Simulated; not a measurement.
# Br and Li on Al(100), bridge start, 2x2 cell: work function, bands and core levels

Wanted: core-level shifts and unfolded surface bands for Br and Li on Al(100), bridge start, 2x2 cell.

Program: an electronic-structure code. Level of theory: DFT, PBE, plane-wave PAW, default files, scalar-relativistic. Results are calculated unless marked as measured.

**1. Starting point**

The cell holds 5 atoms: 5 Al. Cell: a = 2.857 Å, b = 2.857 Å, c = 23.080 Å, α = 90.0°, β = 90.0°, γ = 90.0°. It derives from Al. Vacuum lies along c.

**2. The clean face**

The clean face is the reference for what the added atoms change.

input.yaml

```yaml
crystal:
  lattice:
    - [2.856711396, 0.0, 0.0]
    - [0.0, 2.856711396, 0.0]
    - [0.0, 0.0, 23.08]
  atoms:
    - { symbol: Al, position: [0.0, 0.0, 0.675043328] }
    - { symbol: Al, position: [0.5, 0.5, 0.587521664] }
    - { symbol: Al, position: [0.0, 0.0, 0.5] }
    - { symbol: Al, position: [0.5, 0.5, 0.412478336] }
    - { symbol: Al, position: [0.0, 0.0, 0.324956672] }
kpoints:
  mp_grid: { grid: [14, 14, 1] }
scf:
  occupations: { method: fermi_dirac, width: 0.05 }
  n_extra_bands: 12
hamiltonian:
  xc: pbe
  pseudopotentials: { kind: paw }
output:
  forces: true
  write_potential: true
  volumetric_format: []
  dos:
    projected: true
    de: 0.05
    e_range: [-30, 12]
    method: { smearing: { sigma: 0.1, scheme: gaussian } }
efield:
  axis: 3
  dipole_correction: true
relax:
  f_tol: 0.03
  max_steps: 50
  constraints: [{ sites: [2, 3, 4] }]
```

Started as:

```
$ dft run input.yaml --threads 4 --pin off --max-ram 12288MiB --backend cpu --events-out ev --progress --plain --runs-dir out
```

Numbers of over 12 decimals in the logs are rounded to 6 here.

The program printed:

```text
scf.n_extra_bands = 12 over 8 filled bands (N_el = 15.0): the run solves 20 bands
Engine: dft, aarch64-unknown-linux-gnu
Pseudopotentials: kind: paw
Pseudopotential: Al, paw, valence charge 3, recommended cutoff 420 eV (normal), Al.paw
Functional definition: PBE
  parameter kappa = 0.804
  parameter beta = 0.066725
  exchange = pbe_x(kappa = kappa, mu = beta*pi^2/3)
  correlation = pbe_c(beta = beta)
Crystal: 5 atoms, lattice volume = 188.351 Å³
Basis set: ecut = 420 eV, 3697 PW (Γ), exchange–correlation on 40×40×320 points (8 copies of the dense FFT grid, shifted against one another)
Bands: 20, of which v1, the nominal top of the filled ones, is band 8 counted from 1 (7 counted from 0)
Symmetry: 8 space group operations
k-points: 36 of 196
Non-local potential: Al, projectors of the file, l = 0: 2, l = 1: 2, l = 2: 1
PAW form: soft (Blöchl's): semilocal exchange-correlation on the pseudo side does not see the compensation charge
PAW one-centre angular grid: Al, 110 points (default); XC on 64 Gauss nodes
Initial density: superposition of atomic densities (neutral atoms: chi_scale 0, normalization atom), corrected by the library's trained network
Initial wavefunctions: pseudopotential atomic-orbital guess
Functional: x = pbe(κ = 0.804, μ = 0.219515), c = pbe(β = 0.066725)
SCF iter   1: F=—  HF=-2686.563468 eV  |F-HF|=—  |Δ(HF+E_count)|=         —  Δρ=1.00e-3  dr2=5.78e-3  ethr=1.77e-3  p=-0.000 e·Å  D=-1.46e-14 V/Å  ΔV_dip=0.00 eV  dr2_dipole=6.12e-7  V_vac-E_F(+/−)=4.17/4.17 eV  ⟨swp⟩=9.0  Hψ=5499  notcnv=0  defer=48
efield: sawtooth ramp at fractional position 0.9500 (placed from the atoms, in the widest stretch of the axis that holds none; the zero of the levels goes with the place), width 0.1000; the density the first Hamiltonian is built on has a dipole p = -0.000 e·Å; the dipole correction subtracts the counter field D = -1.46e-14 V/Å, which shifts the + side's vacuum level by +0.00 eV against the − side's; the planar-averaged density in the ramp window peaks in size at 1.2e-4 e/Å³
preconditioner: auto → LDOS  [metal: Δε(μ)=0.010 eV  Ē_g=8.641 eV  σ=0.050 eV  W_gap=0.05  n_scr=12 (ndim 8)  ℏωp=10.5 eV  f_vac=0.443  D(μ)=3.04/eV (n_scr^D=12)  β→1.0]
SCF iter   2: F=—  HF=-2686.563273 eV  |F-HF|=—  |Δ(HF+E_count)|=   1.95e-4  Δρ=3.86e-4  dr2=6.46e-4  ethr=3.85e-5  p=-0.000 e·Å  D=-7.08e-7 V/Å  ΔV_dip=0.00 eV  dr2_dipole=4.81e-7  V_vac-E_F(+/−)=4.29/4.29 eV  ⟨swp⟩=2.9  Hψ=1506  notcnv=0  defer=140
SCF iter   3: F=—  HF=-2686.563384 eV  |F-HF|=—  |Δ(HF+E_count)|=   1.11e-4  Δρ=1.05e-4  dr2=1.30e-4  ethr=4.31e-6  p=-0.000 e·Å  D=-2.58e-6 V/Å  ΔV_dip=0.00 eV  dr2_dipole=2.83e-8  V_vac-E_F(+/−)=4.29/4.29 eV  ⟨swp⟩=2.5  Hψ=892  notcnv=0  defer=140
iter 4 did not close the SCF: its close was put off for the readings that it lacked (scf_convergence_deferred on its scf_iter line)
SCF iter   4: F=-2686.563384 eV  HF=-2686.563380 eV  |F-HF|=4.02e-6  |Δ(HF+E_count)|=   3.75e-6  Δρ=3.29e-5  dr2=3.48e-6  ethr=8.69e-7  p=0.000 e·Å  D=7.74e-7 V/Å  ΔV_dip=-0.00 eV  dr2_dipole=1.32e-9  V_vac-E_F(+/−)=4.28/4.28 eV  ⟨swp⟩=2.3  Hψ=771  notcnv=0  defer=139
iter 5 did not close the SCF: its close was put off for the readings that it lacked (scf_convergence_deferred on its scf_iter line)
SCF iter   5: F=-2686.563385 eV  HF=-2686.563385 eV  |F-HF|=2.34e-7  |Δ(HF+E_count)|=   4.92e-6  Δρ=6.50e-6  dr2=1.37e-7  ethr=2.32e-8  p=0.000 e·Å  D=6.46e-8 V/Å  ΔV_dip=-0.00 eV  dr2_dipole=1.14e-10  V_vac-E_F(+/−)=4.28/4.28 eV  ⟨swp⟩=2.5  Hψ=993  notcnv=0  defer=139
SCF iter   6: F=-2686.563385 eV  HF=-2686.563385 eV  |F-HF|=5.95e-9  |Δ(HF+E_count)|=   2.63e-7  Δρ=1.50e-6  dr2=1.34e-8  ethr=9.15e-10  p=0.000 e·Å  D=3.14e-7 V/Å  ΔV_dip=-0.00 eV  dr2_dipole=5.69e-11  V_vac-E_F(+/−)=4.28/4.28 eV  ⟨swp⟩=13.4  Hψ=5200  notcnv=0
SCF 1 converged in 6 iterations: F = -2686.563385 eV  dr2 = 1.34e-8
  greatest PAW one-centre occupation: 0.476 electrons in one spin orbital (limit 2), on the Al atom at site 4 (counted from 0), in its partial waves of l = 0
relax step   1: F+E_penalty+E_count = -2686.56338523 eV  Δ(F+E_penalty+E_count) = +0.000e0 eV  max|allowed force component| = 7.741e-2 eV/Å  Δτ_max = 0.0000 Å  (6 SCF iters, dr2 threshold 2.25e-5 eV, accepted)
Initial density: handed on by an earlier stage of this run
Initial wavefunctions: those handed on with the density
iter 1 solved again at ethr=1.84e-4 eV; its pass at ethr=3.10e-3 eV (dr2=2.76e-2 eV) is discarded
SCF iter   1: F=—  HF=-2686.567429 eV  |F-HF|=—  |Δ(HF+E_count)|=         —  Δρ=9.74e-4  dr2=2.57e-2  ethr=1.84e-4  p=0.000 e·Å  D=3.10e-7 V/Å  ΔV_dip=-0.00 eV  dr2_dipole=6.62e-5  V_vac-E_F(+/−)=4.27/4.27 eV  ⟨swp⟩=2.0  Hψ=3077  notcnv=0  defer=165
efield: sawtooth ramp at fractional position 0.9500 (handed on by an earlier solve), width 0.1000; the density the first Hamiltonian is built on has a dipole p = 0.000 e·Å; the dipole correction subtracts the counter field D = 3.10e-7 V/Å, which shifts the + side's vacuum level by -0.00 eV against the − side's; the planar-averaged density in the ramp window peaks in size at 1.2e-6 e/Å³
preconditioner: auto → LDOS  [metal: Δε(μ)=0.017 eV  Ē_g=8.573 eV  σ=0.050 eV  W_gap=0.08  n_scr=12 (ndim 8)  ℏωp=10.5 eV  f_vac=0.437  D(μ)=3.34/eV (n_scr^D=12)  β→1.0]
SCF iter   2: F=—  HF=-2686.565454 eV  |F-HF|=—  |Δ(HF+E_count)|=   1.98e-3  Δρ=3.57e-4  dr2=1.93e-3  ethr=1.71e-4  p=0.000 e·Å  D=4.79e-4 V/Å  ΔV_dip=-0.01 eV  dr2_dipole=1.66e-4  V_vac-E_F(+/−)=4.28/4.29 eV  ⟨swp⟩=1.7  Hψ=616  notcnv=0  defer=165
SCF iter   3: F=—  HF=-2686.565228 eV  |F-HF|=—  |Δ(HF+E_count)|=   2.25e-4  Δρ=1.48e-4  dr2=2.77e-4  ethr=1.29e-5  p=0.001 e·Å  D=7.01e-4 V/Å  ΔV_dip=-0.02 eV  dr2_dipole=1.55e-5  V_vac-E_F(+/−)=4.27/4.29 eV  ⟨swp⟩=2.0  Hψ=888  notcnv=0  defer=165
SCF iter   4: F=—  HF=-2686.565211 eV  |F-HF|=—  |Δ(HF+E_count)|=   1.75e-5  Δρ=2.12e-5  dr2=3.01e-6  ethr=1.85e-6  p=0.001 e·Å  D=6.05e-4 V/Å  ΔV_dip=-0.01 eV  dr2_dipole=4.41e-8  V_vac-E_F(+/−)=4.27/4.29 eV  ⟨swp⟩=1.6  Hψ=613  notcnv=0  defer=165
SCF iter   5: F=—  HF=-2686.565542 eV  |F-HF|=—  |Δ(HF+E_count)|=   3.31e-4  Δρ=7.79e-6  dr2=4.04e-7  ethr=2.01e-8  p=0.001 e·Å  D=6.04e-4 V/Å  ΔV_dip=-0.01 eV  dr2_dipole=4.14e-8  V_vac-E_F(+/−)=4.27/4.29 eV  ⟨swp⟩=2.1  Hψ=932  notcnv=0  defer=165
SCF iter   6: F=-2686.565542 eV  HF=-2686.565542 eV  |F-HF|=7.24e-9  |Δ(HF+E_count)|=   1.49e-8  Δρ=1.95e-6  dr2=2.69e-8  ethr=6.67e-10  p=0.001 e·Å  D=6.12e-4 V/Å  ΔV_dip=-0.01 eV  dr2_dipole=1.06e-8  V_vac-E_F(+/−)=4.27/4.29 eV  ⟨swp⟩=15.1  Hψ=4861  notcnv=0
SCF 2 converged in 6 iterations: F = -2686.565542 eV  dr2 = 2.69e-8
  greatest PAW one-centre occupation: 0.477 electrons in one spin orbital (limit 2), on the Al atom at site 0 (counted from 0), in its partial waves of l = 0
relax step   2: F+E_penalty+E_count = -2686.56554158 eV  Δ(F+E_penalty+E_count) = -2.156e-3 eV  max|allowed force component| = 2.182e-2 eV/Å  Δτ_max = 0.0635 Å  (6 SCF iters, accepted)
NSCF: frozen V_eff on 36 k-points
the band table was solved once a step of the walk had ended and its energy, with any forces and stress, was formed, with the checks that follow a solve (6160 applications of the Hamiltonian). They found nothing against the state; the energy, forces and stress were not computed again (output.eigenvalues in the input reference)
WARN: The input density's exchange-correlation potential varies sharply where the density is thin. Do not read a vacuum level from v_tot or v_xc, or from such a field of the output density. On a cell that repeats whose density bears no net charge and no dipole along the vacuum's axis use v_es (v_loc + v_h of the components); under efield.dipole_correction with no amplitude use v_es + v_field, which holds any external [...]
SCF converged after 6 iterations
Free energy (F): -2686.565542 eV
Harris-Foulkes:  -2686.565542 eV  (|F-HF|=7.24e-9)
Internal energy: -2686.540505 eV  (E = F + TS)
E sigma→0 (E₀):  -2686.553023 eV
Entropy (-TS):   -0.025036 eV (-5.007 meV/atom)
Fermi energy:    1.121737 eV
Dipole field:    D = 0.000755 V/Å  (p = 0.000786 e·Å, saw-weighted, corrected)
Work function:   Φ+ = 4.2723 eV   Φ− = 4.2897 eV
Levels:          The Fermi level and band energies are counted from a zero that moves with the ramp; work functions are not
--- Per-component energies (eV) ---
  E_band       = -44.783108
  E_kinetic    = 108.490489
  E_local      = -2947.065158  (includes V_loc(G=0)·N_el)
  E_nonlocal   = 52.319272
  E_hartree    = 1450.174429
  E_xc         = -195.653782
  E_vxc        = -140.717444  (∫ρ·V_xc dr)
  E_paw        = -2336.479909  (= ΣΔE_a)
  E_vpaw       = -18.155421  (= ΣTr[D̂ρ^β])
  E_aug_tail   = -0.000011  (compensation charges beyond the density's cutoff)
  E_efield     = 0.000000  (sawtooth field / dipole correction)
  E_vefield    = -0.000208  (∫n·V_field dr)
  E_ewald      = 1181.674165
  E_smearing   = -0.025036  (= −TS)
  E_closure    = -0.000000  (closes the sum)
  Σ components = -2686.565542   (vs F -2686.565542, Δ=0.00e0)
--- Forces (eV/Å), atoms counted from 1 ---
  atom   1  Al    -0.00000000     0.00000000    -0.01418725
  atom   2  Al     0.00000000    -0.00000000     0.02182270
  atom   3  Al     0.00000000     0.00000000     0.08292747
  atom   4  Al    -0.00000000    -0.00000000    -0.00649635
  atom   5  Al    -0.00000000    -0.00000000    -0.08409900
  max |Σ_I F_I| component: 3.24e-5 eV/Å
--- Band table (eV; the first three rows and the last of 36) ---
  k-point 0: bands = [... 4 lower, -2.8504, -0.9852, 2.0760, 4.1664, 5.0401, 6.1710, 6.3111, 6.7111, ... 8 higher]
  k-point 1: bands = [... 4 lower, -2.7607, -0.8995, 2.1603, 4.2520, 5.0173, 5.1425, 5.8641, 6.2814, ... 8 higher]
  k-point 2: bands = [... 4 lower, -2.4922, -0.6429, 2.3760, 3.0957, 3.8695, 4.5609, 5.2711, 5.4119, ... 8 higher]
  k-point 35: bands = [... 4 lower, -0.1533, -0.0682, 0.6085, 0.7750, 0.7750, 1.0606, 2.1221, 2.4564, ... 8 higher]
--- Relaxed structure (2 steps of the walk, 2 accepted, 0 SCFs on fresh bases) ---
  F+E_penalty+E_count = -2686.56554158 eV   max|allowed force component| = 2.182e-2 eV/Å
  atoms:
    - { symbol: Al, position: [4.3180437505245866e-18, 0.0, 0.677794] }
    - { symbol: Al, position: [0.5, 0.5, 0.588761] }
    - { symbol: Al, position: [0.0, 0.0, 0.500000] }
    - { symbol: Al, position: [0.5, 0.5, 0.412478] }
    - { symbol: Al, position: [0.0, 0.0, 0.324957] }
```

It took 7.5 s on 4 threads of Arm Neoverse V1, shared host; peak memory 0.46 GiB.

Step by step:

| step | energy less that of the first step (eV) | largest force component (eV/Å) |
| --- | --- | --- |
| 1 | 0.0000 | 0.0774 |
| 2 | -0.0022 | 0.0218 |

The run keeps the 8 symmetry operations that it works with, so distortions that break them were not tested.

The atoms that moved most (Å):

| atom | dx | dy | dz | length |
| --- | --- | --- | --- | --- |
| Al1 | 0.000 | 0.000 | 0.063 | 0.063 |
| Al2 | 0.000 | 0.000 | 0.029 | 0.029 |

The relaxed structure:

```xyz
5
Lattice="2.8567 0.0000 0.0000 0.0000 2.8567 0.0000 0.0000 0.0000 23.0800" Properties=species:S:1:pos:R:3
Al    0.0000    0.0000   15.6435
Al    1.4284    1.4284   13.5886
Al    0.0000    0.0000   11.5400
Al    1.4284    1.4284    9.5200
Al    0.0000    0.0000    7.5000
```

This step gave:

```yaml
free_energy: -2686.5655 eV
energy_at_zero_smearing: -2686.5530 eV
smearing_term_ts: 0.02504 eV
fermi_energy: 1.122 eV
symmetry_operations: 8
zero_of_energy: Fermi level
share_of_occupied_states_in_no_projected_shell: 0.015 of the occupied states in the window
dos_at_the_fermi_level: 3.269 states/eV/cell
work_function_upper_face: 4.274 eV
work_function_lower_face: 4.288 eV
```

This run's widths, added to any smearing of the DOS itself: Gaussian 0.2 eV, Lorentzian 0.2 eV plus 0.03 an eV of depth. The intensity by binding energy, zero at the Fermi level; values in % of the maximum within 13 eV:

| binding energy (eV) | 21.2 eV | 100 eV | 1253.6 eV | 1486.7 eV | 5950 eV |
| --- | --- | --- | --- | --- | --- |
| -1.0 | 2.99 | 2.95 | 3.05 | 3.06 | 3.10 |
| -0.5 | 6.27 | 6.27 | 6.28 | 6.29 | 6.34 |
| 0.0 | 44.6 | 44.9 | 43.7 | 43.6 | 43.6 |
| 0.5 | 89.9 | 92.4 | 89.2 | 89.3 | 90.4 |
| 1.0 | 93.5 | 94.5 | 93.3 | 93.4 | 94.1 |
| 1.5 | 76.7 | 77.2 | 75.8 | 75.7 | 75.5 |
| 2.0 | 87.7 | 87.4 | 87.4 | 87.3 | 86.8 |
| 2.5 | 87.2 | 83.9 | 93.3 | 93.8 | 96.8 |
| 3.0 | 76.5 | 72.0 | 83.3 | 83.9 | 87.1 |
| 3.5 | 76.5 | 71.0 | 85.0 | 85.8 | 90.2 |
| 4.0 | 77.1 | 70.7 | 87.3 | 88.3 | 93.2 |
| 4.5 | 55.5 | 49.9 | 62.2 | 62.9 | 65.9 |
| 5.0 | 66.4 | 58.6 | 75.8 | 76.7 | 80.8 |
| 5.5 | 57.3 | 50.8 | 64.8 | 65.4 | 68.4 |
| 6.0 | 62.6 | 54.4 | 72.0 | 72.8 | 76.8 |
| 6.5 | 49.0 | 42.5 | 56.6 | 57.2 | 60.6 |
| 7.0 | 43.2 | 36.9 | 50.2 | 50.8 | 54.1 |
| 7.5 | 46.5 | 39.3 | 54.7 | 55.5 | 59.3 |
| 8.0 | 39.9 | 33.2 | 47.8 | 48.5 | 52.1 |
| 8.5 | 33.7 | 27.0 | 41.5 | 42.3 | 46.2 |
| 9.0 | 29.3 | 23.0 | 37.3 | 38.1 | 42.2 |
| 9.5 | 26.1 | 19.8 | 34.9 | 35.8 | 40.4 |
| 10.0 | 18.1 | 12.8 | 26.0 | 26.8 | 31.3 |
| 10.5 | 12.7 | 8.52 | 19.7 | 20.5 | 24.7 |
| 11.0 | 5.23 | 3.62 | 7.93 | 8.23 | 9.85 |
| 11.5 | - | 1.72 | 3.23 | 3.33 | 3.86 |
| 12.0 | - | 1.15 | 1.98 | 2.03 | 2.31 |

Maxima picked by a test of local sharpness, so broad peaks and shoulders can be missing; peaks within 0.45 eV of a curve's cut are left out. Valence peaks, by row, the first 40 of 53 rows:

| photon energy (eV) | binding energy (eV) | height (% of the maximum within 13 eV) | main shell | its share (%) |
| --- | --- | --- | --- | --- |
| 21.2 | 9 | 29.38 | Al 3s | 61.85 |
| 21.2 | 8.15 | 40.42 | Al 3s | 60.13 |
| 21.2 | 7.45 | 46.9 | Al 3s | 57.72 |
| 21.2 | 6.1 | 64.04 | Al 3s | 58.02 |
| 21.2 | 5.05 | 66.54 | Al 3s | 57.38 |
| 21.2 | 3.85 | 79.51 | Al 3s | 57.88 |
| 21.2 | 3.2 | 82.22 | Al 3s | 54.12 |
| 21.2 | 2.5 | 87.59 | Al 3s | 53.57 |
| 21.2 | 1.8 | 100 | Al 3p | 52.86 |
| 21.2 | 0.95 | 94.42 | Al 3p | 54.34 |
| 21.2 | 0.7 | 94.25 | Al 3p | 53.78 |
| 100 | 8.1 | 33.45 | Al 3s | 51.57 |
| 100 | 7.45 | 39.67 | Al 3p | 51.67 |
| 100 | 6.05 | 55.5 | Al 3p | 50.16 |
| 100 | 5.1 | 58.99 | Al 3p | 51.77 |
| 100 | 3.85 | 74.26 | Al 3p | 53.4 |
| 100 | 3.2 | 76.41 | Al 3p | 56.96 |
| 100 | 2.5 | 84.24 | Al 3p | 57.54 |
| 100 | 1.8 | 100 | Al 3p | 64.26 |
| 100 | 0.95 | 95.61 | Al 3p | 67.23 |
| 100 | 0.7 | 96.75 | Al 3p | 67.34 |
| 1254 | 9.05 | 37.57 | Al 3s | 84.28 |
| 1254 | 8.15 | 48.8 | Al 3s | 82.54 |
| 1254 | 7.45 | 55.18 | Al 3s | 81.26 |
| 1254 | 6.1 | 73.89 | Al 3s | 80.99 |
| 1254 | 5 | 75.93 | Al 3s | 80.83 |
| 1254 | 3.9 | 89.63 | Al 3s | 81.89 |
| 1254 | 3.2 | 90.36 | Al 3s | 79.37 |
| 1254 | 2.5 | 93.73 | Al 3s | 79.02 |
| 1254 | 1.8 | 100 | Al 3s | 74.72 |
| 1254 | 0.9 | 94.6 | Al 3s | 75.09 |
| 1254 | 0.75 | 94.72 | Al 3s | 75.62 |
| 1487 | 9.05 | 38.38 | Al 3s | 86.2 |
| 1487 | 8.15 | 49.57 | Al 3s | 84.59 |
| 1487 | 7.45 | 55.94 | Al 3s | 83.45 |
| 1487 | 6.1 | 74.75 | Al 3s | 83.17 |
| 1487 | 5 | 76.77 | Al 3s | 83.05 |
| 1487 | 3.9 | 90.63 | Al 3s | 84.05 |
| 1487 | 3.2 | 91.12 | Al 3s | 81.76 |
| 1487 | 2.5 | 94.3 | Al 3s | 81.44 |

The planar mean, electrostatic potential oscillates, so the rows of the table below give means over windows of 2.02 Å about each position, cut where the curve ends. Its maxima inside the range that stand out by 2 % of the span (Å: eV): 8.5: -2.07, 10.5: -2.07, 12.5: -1.86, 14.6: -1.86. Its minima: 7.5: -5.87, 9.5: -6.07, 11.5: -6.08, 13.6: -6.05, 15.6: -5.87.

From the Fermi level. Planar mean, electrostatic potential against z; means over each step:

| z (Å) | planar mean, electrostatic potential (eV) |
| --- | --- |
| 1.01 | 4.29 |
| 3.03 | 4.29 |
| 5.05 | 4.03 |
| 7.07 | -3.08 |
| 9.09 | -4.63 |
| 11.11 | -4.64 |
| 13.13 | -4.53 |
| 15.15 | -4.38 |
| 17.17 | 2.00 |
| 19.19 | 4.26 |
| 21.21 | 4.27 |

The spectra weight each projected shell by its atomic cross section (Dirac–Hartree–Slater) and angular factor, for linear light with the analyser at 54.7° from the polarisation. Broadening, on top of any smearing of the DOS itself: a Gaussian of 0.2 eV and a Lorentzian of 0.2 eV plus 0.03 times the binding energy (full widths), Fermi edge at 300 K. Each atom is damped by exp[−depth/(λ cos θ)], θ = 75° from the normal, λ from the universal curve. Curves are cut 10 eV under the photon energy, above any shell that the free atom's threshold puts out of reach, or at the lower edge of the window: 11.2 eV at 21.2 eV, 12.5 eV at 100 eV, 12.5 eV at 1253.6 eV, 12.5 eV at 1486.7 eV and 12.5 eV at 5950 eV. Dipole terms alone, which is rough above 3 keV; no background, satellites or final-state effects.

How the area divides among the shells (%):

| shell | 21.2 eV | 100 eV | 1253.6 eV | 1486.7 eV | 5950 eV |
| --- | --- | --- | --- | --- | --- |
| Al 3s | 53.7 | 42.3 | 79.3 | 81.7 | 94.2 |
| Al 3p | 46.3 | 57.7 | 20.7 | 18.3 | 5.8 |

Cross sections used, in Mb an electron:

| shell | 21.2 eV | 100 eV | 1253.6 eV | 1486.7 eV | 5950 eV |
| --- | --- | --- | --- | --- | --- |
| Al 3s | 0.15 | 0.053 | 5.1e-4 | 3.5e-4 | 1.0e-5 |
| Al 3p | 0.070 | 0.040 | 6.9e-5 | 4.0e-5 | 3.1e-7 |

At the Fermi level the DOS is 3.27 states/eV a cell, and on the broadened curves Al 3p holds 72 % of the total there.

(Continued in part 2 of 4.)

[Logs are printed without paths, hosts, clocks, repeated set-up lines and the standing remarks that a program may print on its own settings, such as how far it seeks lower states.]

[Hosts, paths, dates, database ids (printed as entryN), source tags and the programs' standing remarks are cut or masked in the printed files.]

[Maps of the electrostatic potential energy from the program leave out the sawtooth potential of an applied field or a dipole correction, so their vacuum need not be flat; work functions include it.]
